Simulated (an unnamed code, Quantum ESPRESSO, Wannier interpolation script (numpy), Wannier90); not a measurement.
# Mn4N: anomalous Hall and Nernst conductivities from Wannier functions, part 2 of 3

Wanted: a Wannier model of Mn4N with spin–orbit coupling, checked against the run, and its Hall response.

Quantum ESPRESSO and Wannier90; PBE, plane waves, spinors with spin–orbit coupling; Wannier interpolation.

So far. Step 2 (Self-consistent run): The run ends ferrimagnetic, in the typed pattern.

### 6. Wannier90

Level of this step: PBE plane-wave DFT on spinors with spin-orbit coupling, PseudoDojo norm-conserving fully relativistic potentials; Wannier functions (Wannier90).

The subspace is chosen for smoothness across the zone with the frozen states kept; with no localisation steps the functions are the projections of the trial orbitals on that subspace.

File w.win:

```
num_wann = 80
num_bands = 162
exclude_bands = 1-32
dis_win_max = 64.11
dis_froz_max = 19.64
dis_num_iter = 100
dis_conv_tol = 1e-7
dis_mix_ratio = 0.8
num_iter = 0
conv_tol = 1e-6
conv_window = 4
num_print_cycles = 50
guiding_centres = true
spinors = true
spn_formatted = true
write_u_matrices = true
begin projections
f=0.000000,0.000000,0.000000:s;p;d
f=0.500000,0.500000,0.000000:s;p;d
f=0.500000,0.000000,0.500000:s;p;d
f=0.000000,0.500000,0.500000:s;p;d
f=0.500000,0.500000,0.500000:s;p
end projections
begin unit_cell_cart
ang
 3.86500000 0.00000000 0.00000000
 0.00000000 3.86500000 0.00000000
 0.00000000 0.00000000 3.86500000
end unit_cell_cart
begin atoms_frac
Mn 0.00000000 0.00000000 0.00000000
Mn 0.50000000 0.50000000 0.00000000
Mn 0.50000000 0.00000000 0.50000000
Mn 0.00000000 0.50000000 0.50000000
N 0.50000000 0.50000000 0.50000000
end atoms_frac
mp_grid = 4 4 4
begin kpoints
 0.0000000000 0.0000000000 0.0000000000
 0.0000000000 0.0000000000 0.2500000000
 0.0000000000 0.0000000000 0.5000000000
 ... (the rest of the uniform mesh)
end kpoints
```

Started as:

```console
$ OMP_NUM_THREADS=1 mpirun -n 16 wannier90.x w > wannier90.out
```

The program printed:

```text
[excerpt: banners, tables of k-points and intermediate centres left out]
                                    SYSTEM
                                    ------
                              Lattice Vectors (Ang)
                    a_1     3.865000   0.000000   0.000000
                    a_2     0.000000   3.865000   0.000000
                    a_3     0.000000   0.000000   3.865000
                   Unit Cell Volume:      57.73624  (Ang^3)
                        Reciprocal-Space Vectors (Ang^-1)
                    b_1     1.625662   0.000000   0.000000
                    b_2     0.000000   1.625662   0.000000
                    b_3     0.000000   0.000000   1.625662
 *----------------------------------------------------------------------------*
 |   Site       Fractional Coordinate          Cartesian Coordinate (Ang)     |
 +----------------------------------------------------------------------------+
 | mn   1   0.00000   0.00000   0.00000   |    0.00000   0.00000   0.00000    |
 | mn   2   0.50000   0.50000   0.00000   |    1.93250   1.93250   0.00000    |
 | mn   3   0.50000   0.00000   0.50000   |    1.93250   0.00000   1.93250    |
 | mn   4   0.00000   0.50000   0.50000   |    0.00000   1.93250   1.93250    |
 | n    1   0.50000   0.50000   0.50000   |    1.93250   1.93250   1.93250    |
 *----------------------------------------------------------------------------*
                                ------------
                                K-POINT GRID
                                ------------
             Grid size =  4 x  4 x  4      Total points =   64
 *---------------------------------- MAIN ------------------------------------*
[... cut ...]
  WF centre and spread   48  (  1.932500, -0.000000,  1.932500 )     0.58966732
  WF centre and spread   49  (  1.932500, -0.000000,  1.932500 )     0.60055725
  WF centre and spread   50  (  1.932500, -0.000000,  1.932500 )     0.57649960
  WF centre and spread   51  (  1.932500,  0.000000,  1.932500 )     0.58399131
  WF centre and spread   52  (  1.932500, -0.000000,  1.932500 )     0.55378173
  WF centre and spread   53  (  1.932500, -0.000000,  1.932500 )     0.60056454
  WF centre and spread   54  (  1.932500,  0.000000,  1.932500 )     0.57649230
  WF centre and spread   55  ( -0.000000,  1.932500,  1.932500 )     1.71526987
  WF centre and spread   56  ( -0.000000,  1.932500,  1.932500 )     1.69195698
  WF centre and spread   57  ( -0.000000,  1.932500,  1.932500 )     1.67722474
  WF centre and spread   58  ( -0.000000,  1.932500,  1.932500 )     1.65230777
  WF centre and spread   59  (  0.000000,  1.932500,  1.932500 )     1.70469045
  WF centre and spread   60  (  0.000000,  1.932500,  1.932500 )     1.68564861
  WF centre and spread   61  (  0.000000,  1.932500,  1.932500 )     1.67725588
  WF centre and spread   62  ( -0.000000,  1.932500,  1.932500 )     1.65227658
  WF centre and spread   63  (  0.000000,  1.932500,  1.932500 )     0.61645706
  WF centre and spread   64  ( -0.000000,  1.932500,  1.932500 )     0.58208145
  WF centre and spread   65  ( -0.000000,  1.932500,  1.932500 )     0.60055725
  WF centre and spread   66  ( -0.000000,  1.932500,  1.932500 )     0.57649960
  WF centre and spread   67  ( -0.000000,  1.932500,  1.932500 )     0.62539816
  WF centre and spread   68  ( -0.000000,  1.932500,  1.932500 )     0.58966732
  WF centre and spread   69  ( -0.000000,  1.932500,  1.932500 )     0.58399131
  WF centre and spread   70  (  0.000000,  1.932500,  1.932500 )     0.55378173
  WF centre and spread   71  (  0.000000,  1.932500,  1.932500 )     0.60056454
  WF centre and spread   72  ( -0.000000,  1.932500,  1.932500 )     0.57649230
  WF centre and spread   73  (  1.932500,  1.932500,  1.932500 )     0.59675672
  WF centre and spread   74  (  1.932500,  1.932500,  1.932500 )     0.62191896
  WF centre and spread   75  (  1.932500,  1.932500,  1.932500 )     0.53499694
  WF centre and spread   76  (  1.932500,  1.932500,  1.932500 )     0.54609137
  WF centre and spread   77  (  1.932500,  1.932500,  1.932500 )     0.53501502
  WF centre and spread   78  (  1.932500,  1.932500,  1.932500 )     0.54607330
  WF centre and spread   79  (  1.932500,  1.932500,  1.932500 )     0.53501502
  WF centre and spread   80  (  1.932500,  1.932500,  1.932500 )     0.54607330
  Sum of centres and spreads ( 85.030000, 85.030000, 85.030000 )    81.50305041
         Spreads (Ang^2)       Omega I      =    45.422237712
        ================       Omega D      =     0.000002103
                               Omega OD     =    36.080810596
    Final Spread (Ang^2)       Omega Total  =    81.503050411
 Writing checkpoint file w.chk... done
 *---------------------------------------------------------------------------*
 |                               PLOTTING                                    |
 *---------------------------------------------------------------------------*
 *===========================================================================*
 *===========================================================================*
 All done: wannier90 exiting
```

Read from the output:

```
gauge-invariant spread : 45.42 Å²
diagonal spread        : 2.10e-6 Å²
off-diagonal spread    : 36.08 Å²
total spread           : 81.50 Å²
```

### 7. Check of the interpolation

Before any sum the model is held against the path.

File w.win:

```
(the same file with)
geninterp = true
```

Started as:

```console
$ OMP_NUM_THREADS=1 postw90.x w > geninterp.out
```

The program printed:

```text
[excerpt: banners, tables of k-points and intermediate centres left out]
                                    SYSTEM
                                    ------
                              Lattice Vectors (Ang)
                    a_1     3.865000   0.000000   0.000000
                    a_2     0.000000   3.865000   0.000000
                    a_3     0.000000   0.000000   3.865000
                   Unit Cell Volume:      57.73624  (Ang^3)
                        Reciprocal-Space Vectors (Ang^-1)
                    b_1     1.625662   0.000000   0.000000
                    b_2     0.000000   1.625662   0.000000
                    b_3     0.000000   0.000000   1.625662
 *----------------------------------------------------------------------------*
 |   Site       Fractional Coordinate          Cartesian Coordinate (Ang)     |
 +----------------------------------------------------------------------------+
 | mn   1   0.00000   0.00000   0.00000   |    0.00000   0.00000   0.00000    |
 | mn   2   0.50000   0.50000   0.00000   |    1.93250   1.93250   0.00000    |
 | mn   3   0.50000   0.00000   0.50000   |    1.93250   0.00000   1.93250    |
 | mn   4   0.00000   0.50000   0.50000   |    0.00000   1.93250   1.93250    |
 | n    1   0.50000   0.50000   0.50000   |    1.93250   1.93250   1.93250    |
 *----------------------------------------------------------------------------*
 *-------------------------------- POSTW90 -----------------------------------*
 |  Number of Wannier Functions               :                80             |
 |  Number of electrons per state             :                 1             |
 |  Scissor shift applied to conduction bands :             0.000             |
 |  Number of valence bands                   :       not defined             |
[... cut ...]
 |  Global interpolation k-points defined     :                 F             |
 *----------------------------------------------------------------------------*
 *----------------------------------------------------------------------------*
 *------------------------Generic Band Interpolation--------------------------*
 |  Compute Properties at given k-points      :                 T             |
 |  Calculate band gradients                  :                 F             |
 |  Write data into a single file             :                 T             |
 *----------------------------------------------------------------------------*
 *---------------------------------- K-MESH ----------------------------------*
 +----------------------------------------------------------------------------+
 |                    Distance to Nearest-Neighbour Shells                    |
 |                    ------------------------------------                    |
 |          Shell             Distance (Ang^-1)          Multiplicity         |
 |          -----             -----------------          ------------         |
 +----------------------------------------------------------------------------+
 | The b-vectors are chosen automatically                                     |
 | The following shells are used:                       1                     |
 +----------------------------------------------------------------------------+
 |                        Shell   # Nearest-Neighbours                        |
 |                        -----   --------------------                        |
 |                          1               6                                 |
 +----------------------------------------------------------------------------+
 | Completeness relation is fully satisfied [Eq. (B1), PRB 56, 12847 (1997)]  |
 +----------------------------------------------------------------------------+
 |                  b_k Vectors (Ang^-1) and Weights (Ang^2)                  |
 |                  ----------------------------------------                  |
 |            No.         b_k(x)      b_k(y)      b_k(z)        w_b           |
 |            ---        --------------------------------     --------        |
 +----------------------------------------------------------------------------+
 |                           b_k Directions (Ang^-1)                          |
 |                           -----------------------                          |
 |            No.           x           y           z                         |
 |            ---        --------------------------------                     |
 +----------------------------------------------------------------------------+
 Reading restart information from file w.chk :
 written on   at 21:37:33 ... done
 *---------------------------------------------------------------------------*
 |                      Generic Band Interpolation routines                  |
 *---------------------------------------------------------------------------*
 |                                All done.                                  |
 *---------------------------------------------------------------------------*
 *===========================================================================*
 *===========================================================================*
 All done: postw90 exiting
[key lines of the parts left out:]
|  Fermi energy (eV)                         :             0.000             |
```

Wannier model against the run's bands. The electronic bands at the labelled points (eV, zero at the Fermi level; # counts the bands kept):

| point | #27 | #28 | #29 | #30 | #31 | #32 | #33 | #34 |
| --- | --- | --- | --- | --- | --- | --- | --- | --- |
| Γ | -0.12 | -0.10 | -0.09 | -0.06 | 0.70 | 0.70 | 1.32 | 1.32 |
| halfway | -0.17 | -0.16 | -0.12 | -0.10 | 0.39 | 0.65 | 0.78 | 0.80 |
| X | -0.22 | -0.20 | -0.10 | -0.03 | 0.23 | 0.46 | 0.49 | 0.54 |
| halfway | -0.72 | -0.31 | -0.25 | 0.21 | 0.23 | 0.29 | 0.60 | 0.64 |
| M | -0.47 | -0.43 | -0.29 | -0.28 | 0.47 | 0.51 | 0.52 | 0.55 |
| halfway | -0.52 | -0.47 | 0.06 | 0.13 | 0.29 | 0.32 | 0.57 | 0.70 |
| Γ | -0.12 | -0.10 | -0.09 | -0.06 | 0.70 | 0.70 | 1.32 | 1.32 |
| halfway | -0.75 | -0.14 | -0.01 | 0.28 | 0.30 | 0.31 | 0.46 | 0.48 |
| R | -0.41 | -0.39 | -0.21 | -0.19 | -0.18 | 0.17 | 0.19 | 0.21 |
| halfway | -0.42 | -0.32 | -0.07 | 0.02 | 0.07 | 0.31 | 0.60 | 0.60 |
| X | -0.22 | -0.20 | -0.10 | -0.03 | 0.23 | 0.46 | 0.49 | 0.54 |

The same for DFT:

```csv
point,#27,#28,#29,#30,#31,#32,#33,#34
Γ,-0.12,-0.10,-0.09,-0.06,0.70,0.70,1.32,1.32
X,-0.22,-0.20,-0.10,-0.03,0.23,0.46,0.49,0.54
M,-0.47,-0.43,-0.29,-0.28,0.47,0.51,0.52,0.55
Γ,-0.12,-0.10,-0.09,-0.06,0.70,0.70,1.32,1.32
R,-0.41,-0.39,-0.21,-0.19,-0.18,0.17,0.19,0.21
X,-0.22,-0.20,-0.10,-0.03,0.23,0.46,0.49,0.54
```

Numbers from this step:

- miss along the path near the Fermi energy, r.m.s.: 0.0037 eV
- miss along the path near the Fermi energy, largest: 0.0329 eV

### 8. Hall conductivity by postw90

postw90 sums the same curvature point by point at zero temperature, here on a coarse mesh as a check of size and sign.

File w.win:

```
(the same file with)
berry = true
berry_task = ahc
berry_kmesh = 20 20 20
berry_curv_adpt_kmesh = 3
berry_curv_adpt_kmesh_thresh = 50
fermi_energy_min = 15.6416
fermi_energy_max = 17.6416
fermi_energy_step = 0.1
```

Started as:

```console
$ OMP_NUM_THREADS=1 mpirun -n 16 postw90.x w > ahc.out
```

The program printed:

```text
[excerpt: banners, tables of k-points and intermediate centres left out]
                                    SYSTEM
                                    ------
                              Lattice Vectors (Ang)
                    a_1     3.865000   0.000000   0.000000
                    a_2     0.000000   3.865000   0.000000
                    a_3     0.000000   0.000000   3.865000
                   Unit Cell Volume:      57.73624  (Ang^3)
                        Reciprocal-Space Vectors (Ang^-1)
                    b_1     1.625662   0.000000   0.000000
                    b_2     0.000000   1.625662   0.000000
                    b_3     0.000000   0.000000   1.625662
 *----------------------------------------------------------------------------*
 |   Site       Fractional Coordinate          Cartesian Coordinate (Ang)     |
 +----------------------------------------------------------------------------+
 | mn   1   0.00000   0.00000   0.00000   |    0.00000   0.00000   0.00000    |
 | mn   2   0.50000   0.50000   0.00000   |    1.93250   1.93250   0.00000    |
 | mn   3   0.50000   0.00000   0.50000   |    1.93250   0.00000   1.93250    |
 | mn   4   0.00000   0.50000   0.50000   |    0.00000   1.93250   1.93250    |
 | n    1   0.50000   0.50000   0.50000   |    1.93250   1.93250   1.93250    |
 *----------------------------------------------------------------------------*
 *-------------------------------- POSTW90 -----------------------------------*
 |  Number of Wannier Functions               :                80             |
 |  Number of electrons per state             :                 1             |
 |  Scissor shift applied to conduction bands :             0.000             |
 |  Number of valence bands                   :       not defined             |
[... cut ...]
 ==========   338.8489   338.8489   338.8489
 Fermi energy (ev):   16.6416
  Points triggering refinement:  192( 2.40%)
 AHC (S/cm)       x          y          z
 ==========     2.3576     2.3576     2.3576
 Fermi energy (ev):   16.7416
  Points triggering refinement:  138( 1.73%)
 AHC (S/cm)       x          y          z
 ==========    22.2218    22.2218    22.2218
 Fermi energy (ev):   16.8416
  Points triggering refinement:  230( 2.88%)
 AHC (S/cm)       x          y          z
 ==========    41.1653    41.1653    41.1653
 Fermi energy (ev):   16.9416
  Points triggering refinement:  248( 3.10%)
 AHC (S/cm)       x          y          z
 ==========   564.3259   564.3259   564.3259
 Fermi energy (ev):   17.0416
  Points triggering refinement:   86( 1.07%)
 AHC (S/cm)       x          y          z
 ==========   298.9960   298.9960   298.9960
 Fermi energy (ev):   17.1416
  Points triggering refinement:  446( 5.58%)
 AHC (S/cm)       x          y          z
 ==========   780.4628   780.4628   780.4628
 Fermi energy (ev):   17.2416
  Points triggering refinement:   90( 1.12%)
 AHC (S/cm)       x          y          z
 ==========   502.5126   502.5126   502.5126
 Fermi energy (ev):   17.3416
  Points triggering refinement:  310( 3.88%)
 AHC (S/cm)       x          y          z
 ==========   237.7713   237.7713   237.7713
 Fermi energy (ev):   17.4416
  Points triggering refinement:   96( 1.20%)
 AHC (S/cm)       x          y          z
 ==========   -51.5564   -51.5564   -51.5564
 Fermi energy (ev):   17.5416
  Points triggering refinement:   24( 0.30%)
 AHC (S/cm)       x          y          z
 ==========   -46.0923   -46.0923   -46.0923
 Fermi energy (ev):   17.6416
  Points triggering refinement:   60( 0.75%)
 AHC (S/cm)       x          y          z
 ==========   127.9489   127.9489   127.9489
 *===========================================================================*
 *===========================================================================*
 All done: postw90 exiting
```

T = 0 K, mesh [20, 20, 20]. Table of anomalous Hall conductivity, yz = zx = xy by shift of the Fermi energy, zero at the Fermi energy typed for the model:

| shift of the Fermi energy (eV) | anomalous Hall conductivity, yz = zx = xy (S/cm) |
| --- | --- |
| -1.000 | -34.5 |
| -0.900 | -6.7 |
| -0.800 | -20.6 |
| -0.700 | -41.7 |
| -0.600 | 17.3 |
| -0.500 | 157 |
| -0.400 | -48.3 |
| -0.300 | 91.2 |
| -0.200 | 352 |
| -0.100 | 339 |
| 0.000 | 2.4 |
| 0.100 | 22.2 |
| 0.200 | 41.2 |
| 0.300 | 564 |
| 0.400 | 299 |
| 0.500 | 780 |
| 0.600 | 502 |
| 0.700 | 238 |
| 0.800 | -51.6 |
| 0.900 | -46.1 |
| 1.000 | 128 |

The scan is centred on the Fermi energy typed for the model. At zero temperature and on this coarse mesh it is a rough check: at zero shift it gives (2, 2, 2) S/cm, and the dense sum at 300 K, made further on, gives (134, 134, 134). The two lie far apart, so the check confirms nothing.

(Continued in part 3 of 3.)

[Logs and program files are shortened in this print: banners, set-up blocks, solver, clock and traceback lines can be left out without a mark of their own.]

[Logs are printed without paths, hosts, clocks, repeated set-up lines and the standing remarks that a program may print on its own settings, such as how far it seeks lower states.]

[Hosts, paths, dates, database ids (printed as entryN), source tags and the programs' standing remarks are cut or masked in the printed files.]

[Where a cell is said to come from a database of computed structures, the database is the Materials Project.]

[Lattice constants of own cells that a recipe calls measured were typed without a cited source.]

[This study's Quantum ESPRESSO runs used version 7.5.]
